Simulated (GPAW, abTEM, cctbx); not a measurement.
## BaZn: the scripts behind a bonding study

Short scripts, each with its output. The structure was built from the caesium chloride structure type, with a starting volume within about 10 % of a database entry's, and then relaxed; it need not be the stable form.

### 1. Build the all-electron density and subtract free atoms

```text
cell
1.0
     4.123332920    0.000000000    0.000000000
     0.000000000    4.123332920    0.000000000
     0.000000000    0.000000000    4.123332920
Ba Zn
1 1
Direct
0.000000000 0.000000000 0.000000000
0.500000000 0.500000000 0.500000000
```

```python
import numpy as np
from ase.io import read
from ase.units import Bohr
from gpaw import GPAW, PW, FermiDirac
from gpaw.calculator import GPAW as OldGPAW
from gpaw.mpi import serial_comm, world
from scipy.special import erfc
from scipy.spatial import cKDTree

atoms = read("cell.vasp")
atoms.calc = GPAW(mode=PW(450), xc="PBE", kpts={"size": (6, 6, 6), "gamma": True},
                 occupations=FermiDirac(0.1), maxiter=120, symmetry={"tolerance": 1e-5}, txt="scf.txt")
atoms.get_potential_energy()
rho = atoms.calc.get_all_electron_density(gridrefinement=2)
moments = atoms.get_magnetic_moments() if atoms.calc.get_number_of_spins() == 2 else np.zeros(len(atoms))
total = atoms.get_magnetic_moment() if moments.any() else 0.0
if world.rank == 0:
    free = OldGPAW(mode=PW(450), xc="PBE", txt=None, communicator=serial_comm)
    neutral = atoms.copy()
    neutral.set_initial_magnetic_moments(None)
    free.initialize(neutral)
    free.set_positions(neutral)
    drho = rho - free.get_all_electron_density(gridrefinement=2)
    # GPAW starts from confined atoms: exchange their smooth part for that of the datasets' free atoms
    h = np.stack(np.meshgrid(*[np.fft.fftfreq(n, 1 / n) for n in drho.shape], indexing="ij"), -1)
    gabs = np.linalg.norm(h @ atoms.cell.reciprocal(), axis=-1)
    tails = np.fft.fftn(free.get_pseudo_density(gridrefinement=2))
    g, form, v0 = np.linspace(0, gabs.max(), 1500), {}, 0
    for e in set(atoms.symbols):
        idx = atoms.symbols.search(e)
        d = free.setups[idx[0]].data
        r, w = d.rgd.r_g * Bohr, d.rgd.r_g**2 * d.rgd.dr_g
        j0 = np.sinc(2 * g[:, None] * r)
        smooth = sum(f * p**2 for f, p in zip(d.f_j, d.phit_jg)) + np.sqrt(4 * np.pi) * d.nct_g
        full = sum(f * p**2 for f, p in zip(d.f_j, d.phi_jg)) + np.sqrt(4 * np.pi) * d.nc_g
        phase = sum(np.exp(-2j * np.pi * h @ s) for s in atoms.get_scaled_positions()[idx])
        tails -= np.interp(gabs, g, j0 @ (smooth * w)) * phase * drho.size / atoms.get_volume()
        form[e] = j0 @ (full * w)
        v0 += 2 * np.pi / 3 * 14.3996 * (full * w * r**2).sum() * len(idx)  # V A^3
    tails *= 0.5 * erfc((gabs - 1.8) / 0.25)  # the tails differ at long wavelengths alone
    drho += np.fft.ifftn(tails).real  # crystal minus superposed spherical free atoms
    np.save("drho.npy", drho)
    dv = atoms.get_volume() / drho.size
    print("grid", drho.shape, " electrons %.3f" % (rho.sum() * dv), " moved by bonding %.3f e" % (abs(drho).sum() * dv / 2))
    pts = np.indices(drho.shape).reshape(3, -1).T / drho.shape @ atoms.cell
    shifts = (np.indices((3, 3, 3)).reshape(3, -1).T - 1) @ atoms.cell
    images = (atoms.positions[None] + shifts[:, None]).reshape(-1, 3)
    dist, idx = cKDTree(images).query(pts, k=4)
    out = drho.ravel()[dist[:, 0] > 0.5]
    print("deformation density beyond 0.5 A of the nuclei: max %.3f, min %.3f e/A^3" % (out.max(), out.min()))
    tie = dist < dist[:, :1] + 1e-4
    q = -np.bincount((idx % len(atoms))[tie], (drho.ravel()[:, None] / tie.sum(1, keepdims=True) * tie)[tie], len(atoms)) * dv
    print("atom        x       y       z   Voronoi charge  moment")
    for a, s, c, m in zip(atoms, atoms.get_scaled_positions(), q, moments):
        print("%-2s%-3d %7.4f %7.4f %7.4f %10.3f %10.2f" % (a.symbol, a.index + 1, *s, c, m))
    np.savez("free.npz", g=g, **form)
    print("mean inner potential of superposed free atoms %.3f V" % (v0 / atoms.get_volume()))
    print("total magnetic moment %.3f muB" % total)
```

```console
$ OMP_NUM_THREADS=1 mpirun -n 4 gpaw python run.py > gpaw.log
```

```text
grid (42, 42, 42)  electrons 86.000  moved by bonding 0.256 e
deformation density beyond 0.5 A of the nuclei: max 0.017, min -0.042 e/A^3
atom        x       y       z   Voronoi charge  moment
Ba1    0.0000  0.0000  0.0000      0.017       0.00
Zn2    0.5000  0.5000  0.5000     -0.017       0.00
mean inner potential of superposed free atoms 15.634 V
total magnetic moment 0.000 muB
```

Time: 13 s on 4 cores of Arm Neoverse N1 (shared host), peak memory 0.65 GiB.

### 2. Fourier-transform the difference

```python
from cctbx import adptbx, crystal, miller, xray
from cctbx.eltbx import tiny_pse
import numpy as np

cs = crystal.symmetry(unit_cell=(4.1233, 4.1233, 4.1233, 90, 90, 90), space_group_symbol='Hall: -P 4 2 3')  # Pm-3m
atoms = [  # label, site, U (iso, or U11 U22 U33 U12 U13 U23 in A^2), occupancy
    ("Ba1", (0, 0, 0), 0.0000, 1),
    ("Zn1", (0.5, 0.5, 0.5), 0.0000, 1),
]
xs = xray.structure(crystal_symmetry=cs)
for label, site, u, occ in atoms:
    u = adptbx.u_cif_as_u_star(cs.unit_cell(), u) if isinstance(u, tuple) else u
    xs.add_scatterer(xray.scatterer(label, site=site, u=u, occupancy=occ))
xs.scattering_type_registry(table="wk1995")
drho = np.load("drho.npy")
T = np.array([[1, 0, 0], [0, 1, 0], [0, 0, 1]])  # conventional axes in terms of the primitive ones
dF = np.fft.ifftn(drho) * 70.10439  # electrons a conventional cell, indexed by primitive hkl
ms = miller.build_set(cs, anomalous_flag=False, d_min=0.9).sort("resolution")
iam = ms.structure_factors_from_scatterers(xs, algorithm="direct").f_calc()
p1 = xs.expand_to_p1()
z = np.array([tiny_pse.table(sc.scattering_type).atomic_number() for sc in p1.scatterers()])
x = np.array(p1.sites_frac())
free = np.load("free.npz")
print("static structure factors of the conventional cell: F in electrons, V (Mott-Bethe) in volts")
print("   h  k  l      d  |F| table  |F| free   |F| DFT   change   |V| free  |V| DFT  change %")
for h, d, table in list(zip(ms.indices(), ms.d_spacings().data(), iam.data()))[:16]:
    df = dF[tuple(np.rint(np.linalg.solve(T, h)).astype(int))]
    phase = np.exp(2j * np.pi * x @ h)
    f = sum(np.interp(1 / d, free["g"], free[sc.scattering_type]) * p for sc, p in zip(p1.scatterers(), phase))
    fz = (z * phase).sum()
    c = 14.3996 * d * d / (np.pi * cs.unit_cell().volume())
    v0, v1 = abs(fz - f) * c, abs(fz - f - df) * c
    print("%4d%3d%3d %7.4f %9.3f %9.3f %9.3f %8.3f %9.3f %8.3f %8s" % (h + (d, abs(table), abs(f), abs(f + df), abs(f + df) - abs(f), v0, v1, "%.1f" % (100 * (v1 / v0 - 1)) if v0 > 0.02 else "-")))
```

```console
$ python run.py
```

```text
static structure factors of the conventional cell: F in electrons, V (Mott-Bethe) in volts
   h  k  l      d  |F| table  |F| free   |F| DFT   change   |V| free  |V| DFT  change %
   0  1  0  4.1233    22.539    22.572    22.632    0.060     3.811    3.744     -1.8
   0  1  1  2.9156    71.765    71.734    71.650   -0.085     7.929    7.976      0.6
   1  1  1  2.3806    20.025    20.131    20.280    0.148     2.175    2.120     -2.5
   0  2  0  2.0617    64.652    64.559    64.442   -0.117     5.958    5.991      0.5
   0  2  1  1.8440    18.459    18.632    18.632   -0.000     1.638    1.638      0.0
   1  2  1  1.6833    59.584    59.474    59.430   -0.043     4.915    4.923      0.2
   0  2  2  1.4578    55.665    55.560    55.545   -0.015     4.230    4.232      0.1
   1  2  2  1.3744    16.857    16.958    16.936   -0.022     1.117    1.119      0.2
   0  3  0  1.3744    16.857    16.958    16.931   -0.027     1.117    1.120      0.3
   0  3  1  1.3039    52.479    52.389    52.384   -0.005     3.736    3.737      0.0
   1  3  1  1.2432    16.394    16.455    16.440   -0.015     0.965    0.966      0.2
   2  2  2  1.1903    49.795    49.724    49.737    0.013     3.360    3.359     -0.0
   0  3  2  1.1436    16.018    16.054    16.047   -0.007     0.850    0.851      0.1
   1  3  2  1.1020    47.476    47.426    47.443    0.017     3.063    3.061     -0.0
   0  4  0  1.0308    45.436    45.407    45.425    0.017     2.820    2.819     -0.0
   2  3  2  1.0000    15.381    15.403    15.407    0.003     0.693    0.693     -0.0
```

Time: 0.49 s on 1 core of Arm Neoverse N1 (shared host), peak memory 0.07 GiB.

### 3. Rock the beam across one reflection

```python
import abtem
import numpy as np
from ase.build import make_supercell
from ase.io import read

abtem.config.set({"dask.lazy": False, "fft": "fftw", "diagnostics.progress_bar": False})
M = [[0, -1, 0], [1, 0, 0], [0, 0, 1]]  # rows: x, y and beam direction in the primitive cell's axes
unit = make_supercell(read("cell.vasp"), M)
unit.set_cell(list(unit.cell.lengths()) + [90, 90, 90], scale_atoms=True)
unit.positions[:, 2] += 1.0308  # keeps atomic planes off the slice boundaries
unit.wrap()
slab = unit * (1, 1, 168)
print(slab.get_chemical_formula(), "| box %.2f x %.2f x %.2f A" % tuple(slab.cell.lengths()))

# change of the potential by bonding, from the DFT deformation density (Poisson's equation term by term)
drho = np.load("drho.npy")
prim = read("cell.vasp")
h = np.stack(np.meshgrid(*[np.fft.fftfreq(n, 1 / n) for n in drho.shape], indexing="ij"), -1).reshape(-1, 3).astype(int)
g2 = ((h @ prim.cell.reciprocal()) ** 2).sum(1)
keep = (g2 > 0) & (g2 < 2.5**2)
shape = (92, 92, 24)
vg = np.zeros(shape, complex)
hm = h[keep] @ np.array(M).T
move = np.exp(-2j * np.pi * hm[:, 2] * (1.0308 / unit.cell[2, 2] - 0.5 / shape[2]))  # the same shift, sampled at mid-points
vg[tuple(hm.T % np.array(shape)[:, None])] = -14.3996 / np.pi * (np.fft.fftn(drho).ravel() / drho.size)[keep] / g2[keep] * move
dV = np.fft.ifftn(vg).real * vg.size
dV = dV.reshape(92, 92, 2, 12).mean(3) * unit.cell[2, 2] / 2  # V A, projected in each slice
dV = np.tile(dV.transpose(2, 0, 1), (168, 1, 1))


def build(atoms):
    p = abtem.Potential(atoms, gpts=(92, 92), slice_thickness=[slab.cell[2, 2] / 336] * 336,
                        parametrization="lobato", projection="infinite", exit_planes=84).build()
    p.array[:] += BONDING * dV
    return p


def potentials():
    yield build(slab)  # atoms at rest


for label, BONDING in (("IAM", 0.0), ("DFT", 1.0)):
    print("=====", label)
    potential = build(slab)
    print("grid", potential.gpts, "slices", potential.num_slices)
    thickness = potential.exit_thicknesses
    h = np.array(M) @ np.linalg.solve(np.array([[1, 0, 0], [0, 1, 0], [0, 0, 1]]), [1, 0, 0])
    ix, iy = round(h[0]) * 1, round(h[1]) * 1
    gxy = h[:2] / unit.cell.lengths()[:2]
    along = gxy / np.hypot(*gxy)
    across = np.array([-along[1], along[0]])
    bragg = 500 * abtem.PlaneWave(energy=100000).wavelength * np.hypot(*gxy)
    print("Bragg angle %.3f mrad; beam tilted 55 mrad off the zone axis across the row" % bragg)
    print("dark-field intensity of 1 0 0 against tilt along the row, in Bragg angles")
    print("  t (A)" + "".join("%8.2f" % s for s in [0.2, 0.4, 0.6, 0.8, 1.0, 1.2, 1.4, 1.6, 1.8, 2.0, 2.2, 2.4, 2.6]))
    rows = []
    row = [(n * ix, n * iy) for n in range(-8, 9)]
    for s in [0.2, 0.4, 0.6, 0.8, 1.0, 1.2, 1.4, 1.6, 1.8, 2.0, 2.2, 2.4, 2.6]:
        tilt = -s * bragg * along + 55 * across
        dp = abtem.PlaneWave(energy=100000, tilt=tuple(tilt)).multislice(potential).diffraction_patterns(max_angle="valid").array
        rows.append(dp[:, dp.shape[1] // 2 + ix, dp.shape[2] // 2 + iy])
        if s == 1.0:
            cx, cy = dp.shape[1] // 2, dp.shape[2] // 2
            share = sum(dp[:, cx + i, cy + j] for i, j in row if abs(i) < cx and abs(j) < cy) / dp.sum(axis=(1, 2))
            total = dp.sum(axis=(1, 2))
    for t, a in list(zip(thickness, np.array(rows).T))[1:]:
        print("%7.1f" % t + "".join("%8.4f" % v for v in a))
    print("at the Bragg tilt, share in the row:", share[1:].round(3).tolist(), "total:", total[1:].round(3).tolist())
```

```console
$ python run.py
```

```text
Ba168Zn168 | box 4.12 x 4.12 x 692.72 A
===== IAM
grid (92, 92) slices 336
Bragg angle 4.488 mrad; beam tilted 55 mrad off the zone axis across the row
dark-field intensity of 1 0 0 against tilt along the row, in Bragg angles
  t (A)    0.20    0.40    0.60    0.80    1.00    1.20    1.40    1.60    1.80    2.00    2.20    2.40    2.60
  173.2  0.1845  0.2007  0.2137  0.2227  0.2254  0.2238  0.2150  0.2014  0.1851  0.1618  0.1315  0.1007  0.0744
  346.4  0.2877  0.2004  0.1560  0.2419  0.3507  0.2446  0.1572  0.1998  0.2915  0.2425  0.1004  0.0228  0.0058
  519.5  0.1808  0.1012  0.0057  0.0479  0.2995  0.0457  0.0048  0.1020  0.1816  0.1189  0.0561  0.0292  0.0093
  692.7  0.0115  0.0316  0.1946  0.1268  0.1973  0.1188  0.1983  0.0338  0.0132  0.0059  0.0202  0.0272  0.0192
at the Bragg tilt, share in the row: [0.5849999785423279, 0.47099998593330383, 0.4950000047683716, 0.5] total: [0.9909999966621399, 0.9850000143051147, 0.9819999933242798, 0.9769999980926514]
===== DFT
grid (92, 92) slices 336
Bragg angle 4.488 mrad; beam tilted 55 mrad off the zone axis across the row
dark-field intensity of 1 0 0 against tilt along the row, in Bragg angles
  t (A)    0.20    0.40    0.60    0.80    1.00    1.20    1.40    1.60    1.80    2.00    2.20    2.40    2.60
  173.2  0.1795  0.1952  0.2078  0.2165  0.2192  0.2176  0.2091  0.1959  0.1802  0.1575  0.1280  0.0979  0.0722
  346.4  0.2862  0.1991  0.1556  0.2411  0.3491  0.2439  0.1569  0.1986  0.2902  0.2422  0.1015  0.0241  0.0068
  519.5  0.1878  0.1026  0.0042  0.0498  0.3112  0.0479  0.0034  0.1032  0.1886  0.1283  0.0615  0.0298  0.0082
  692.7  0.0161  0.0347  0.1900  0.1216  0.2115  0.1131  0.1934  0.0368  0.0180  0.0053  0.0247  0.0278  0.0199
at the Bragg tilt, share in the row: [0.5849999785423279, 0.4740000069141388, 0.503000020980835, 0.5070000290870667] total: [0.9909999966621399, 0.9850000143051147, 0.9819999933242798, 0.9769999980926514]
```

Time: 29 s.

### 4. Image through focus

```python
import abtem
import numpy as np
from ase.build import make_supercell
from ase.io import read

abtem.config.set({"dask.lazy": False, "fft": "fftw", "diagnostics.progress_bar": False})
M = [[0, -1, 0], [1, 0, 0], [0, 0, 1]]  # rows: x, y and beam direction in the primitive cell's axes
unit = make_supercell(read("cell.vasp"), M)
unit.set_cell(list(unit.cell.lengths()) + [90, 90, 90], scale_atoms=True)
unit.positions[:, 2] += 0.5154  # keeps atomic planes off the slice boundaries
unit.wrap()
slab = unit * (2, 2, 9)
print(slab.get_chemical_formula(), "| box %.2f x %.2f x %.2f A" % tuple(slab.cell.lengths()))

# change of the potential by bonding, from the DFT deformation density (Poisson's equation term by term)
drho = np.load("drho.npy")
prim = read("cell.vasp")
h = np.stack(np.meshgrid(*[np.fft.fftfreq(n, 1 / n) for n in drho.shape], indexing="ij"), -1).reshape(-1, 3).astype(int)
g2 = ((h @ prim.cell.reciprocal()) ** 2).sum(1)
keep = (g2 > 0) & (g2 < 2.5**2)
shape = (52, 52, 24)
vg = np.zeros(shape, complex)
hm = h[keep] @ np.array(M).T
move = np.exp(-2j * np.pi * hm[:, 2] * (0.5154 / unit.cell[2, 2] - 0.5 / shape[2]))  # the same shift, sampled at mid-points
vg[tuple(hm.T % np.array(shape)[:, None])] = -14.3996 / np.pi * (np.fft.fftn(drho).ravel() / drho.size)[keep] / g2[keep] * move
dV = np.fft.ifftn(vg).real * vg.size
dV = dV.reshape(52, 52, 4, 6).mean(3) * unit.cell[2, 2] / 4  # V A, projected in each slice
dV = np.tile(dV.transpose(2, 0, 1), (9, 2, 2))


def build(atoms):
    p = abtem.Potential(atoms, gpts=(104, 104), slice_thickness=[slab.cell[2, 2] / 36] * 36,
                        parametrization="lobato", projection="infinite", exit_planes=12).build()
    p.array[:] += BONDING * dV
    return p


sigmas = {'Ba': 0.071, 'Zn': 0.08}  # r.m.s. displacement along each axis, A
u = np.array([sigmas[s] for s in slab.symbols])[:, None]
rng = np.random.default_rng(591)


def potentials():
    for _ in range(2):  # frozen phonons, one configuration at a time
        atoms = slab.copy()
        atoms.positions += u * rng.standard_normal((len(atoms), 3))
        atoms.wrap()
        yield build(atoms)


for label, BONDING in (("IAM", 0.0), ("DFT", 1.0)):
    print("=====", label)
    rng = np.random.default_rng(591)  # the same displacements for both
    potential = build(slab)
    print("grid", potential.gpts, "slices", potential.num_slices)
    thickness = potential.exit_thicknesses
    columns = [  # name, x, y (A)
        ("Ba", 0.000, 0.000),
        ("Zn", 2.062, 2.062),
        ("void", 0.000, 2.062),
    ]
    waves = [abtem.PlaneWave(energy=100000).multislice(p) for p in potentials()]
    stack = []
    for defocus in [-50.0, -10.0, 30.0, 70.0, 150.0]:
        ctf = abtem.CTF(energy=100000, Cs=20000, defocus=defocus, focal_spread=30, semiangle_cutoff=35)
        ims = [w.apply_ctf(ctf).intensity() for w in waves]
        im = sum(ims[1:], ims[0]) / len(ims)
        a = im.array.reshape(len(thickness), 2, -1, 2, im.array.shape[-1] // 2).mean(axis=(1, 3))
        a = a / im.array[0].mean()
        stack.append(a)
        print("defocus %.0f A: intensity at the columns, vacuum = 1" % defocus)
        print("  t (A)     min     max" + "".join("%10s" % c[0][:9] for c in columns))
        for t, b in list(zip(thickness, a))[1:]:
            at = [b[round(x / im.sampling[0]) % b.shape[0], round(y / im.sampling[1]) % b.shape[1]] for _, x, y in columns]
            print("%7.1f %7.3f %7.3f" % (t, b.min(), b.max()) + "".join("%10.3f" % v for v in at))
    print("Scherzer defocus %.0f A, point resolution %.2f A" % (ctf.scherzer_defocus, ctf.point_resolution))
    np.save(label + "_hrtem.npy", np.array(stack))
```

```console
$ python run.py
```

```text
Ba36Zn36 | box 8.25 x 8.25 x 37.11 A
===== IAM
grid (104, 104) slices 36
defocus -50 A: intensity at the columns, vacuum = 1
  t (A)     min     max        Ba        Zn      void
   12.4   0.669   1.732     1.732     1.392     1.251
   24.7   0.500   1.725     1.587     1.725     1.391
   37.1   0.289   1.921     1.014     1.921     1.311
defocus -10 A: intensity at the columns, vacuum = 1
  t (A)     min     max        Ba        Zn      void
   12.4   0.720   1.434     1.434     1.364     0.955
   24.7   0.324   1.705     1.024     1.705     0.895
   37.1   0.102   1.935     0.268     1.935     0.869
defocus 30 A: intensity at the columns, vacuum = 1
  t (A)     min     max        Ba        Zn      void
   12.4   0.097   1.124     0.097     0.385     1.006
   24.7   0.016   1.210     0.143     0.136     1.024
   37.1   0.070   1.224     0.561     0.351     1.034
defocus 70 A: intensity at the columns, vacuum = 1
  t (A)     min     max        Ba        Zn      void
   12.4   0.343   1.383     0.380     0.571     1.188
   24.7   0.204   1.599     0.516     0.284     1.522
   37.1   0.128   1.759     0.835     0.344     1.676
defocus 150 A: intensity at the columns, vacuum = 1
  t (A)     min     max        Ba        Zn      void
   12.4   0.426   1.518     0.771     1.338     1.492
   24.7   0.256   2.099     0.908     2.099     1.512
   37.1   0.246   2.134     1.060     2.134     1.378
Scherzer defocus 33 A, point resolution 0.64 A
===== DFT
grid (104, 104) slices 36
defocus -50 A: intensity at the columns, vacuum = 1
  t (A)     min     max        Ba        Zn      void
   12.4   0.668   1.734     1.734     1.401     1.251
   24.7   0.499   1.741     1.585     1.741     1.391
   37.1   0.287   1.940     1.008     1.940     1.311
defocus -10 A: intensity at the columns, vacuum = 1
  t (A)     min     max        Ba        Zn      void
   12.4   0.719   1.435     1.435     1.367     0.955
   24.7   0.323   1.713     1.023     1.713     0.895
   37.1   0.102   1.945     0.266     1.945     0.868
defocus 30 A: intensity at the columns, vacuum = 1
  t (A)     min     max        Ba        Zn      void
   12.4   0.096   1.126     0.096     0.383     1.006
   24.7   0.017   1.211     0.143     0.136     1.024
   37.1   0.069   1.224     0.561     0.356     1.034
defocus 70 A: intensity at the columns, vacuum = 1
  t (A)     min     max        Ba        Zn      void
   12.4   0.342   1.385     0.379     0.565     1.190
   24.7   0.204   1.600     0.515     0.278     1.527
   37.1   0.125   1.760     0.831     0.341     1.684
defocus 150 A: intensity at the columns, vacuum = 1
  t (A)     min     max        Ba        Zn      void
   12.4   0.426   1.522     0.777     1.331     1.497
   24.7   0.255   2.083     0.925     2.083     1.517
   37.1   0.243   2.112     1.089     2.112     1.379
Scherzer defocus 33 A, point resolution 0.64 A
```

Time: 8 s.

[Outputs are excerpts: Python notices, other lines and further rows are left out; steps that failed or that the build refused (PBEsol, TPSS) are not shown.]

[Logs are printed without paths, hosts, clocks, repeated set-up lines and the standing remarks that a program may print on its own settings, such as how far it seeks lower states.]
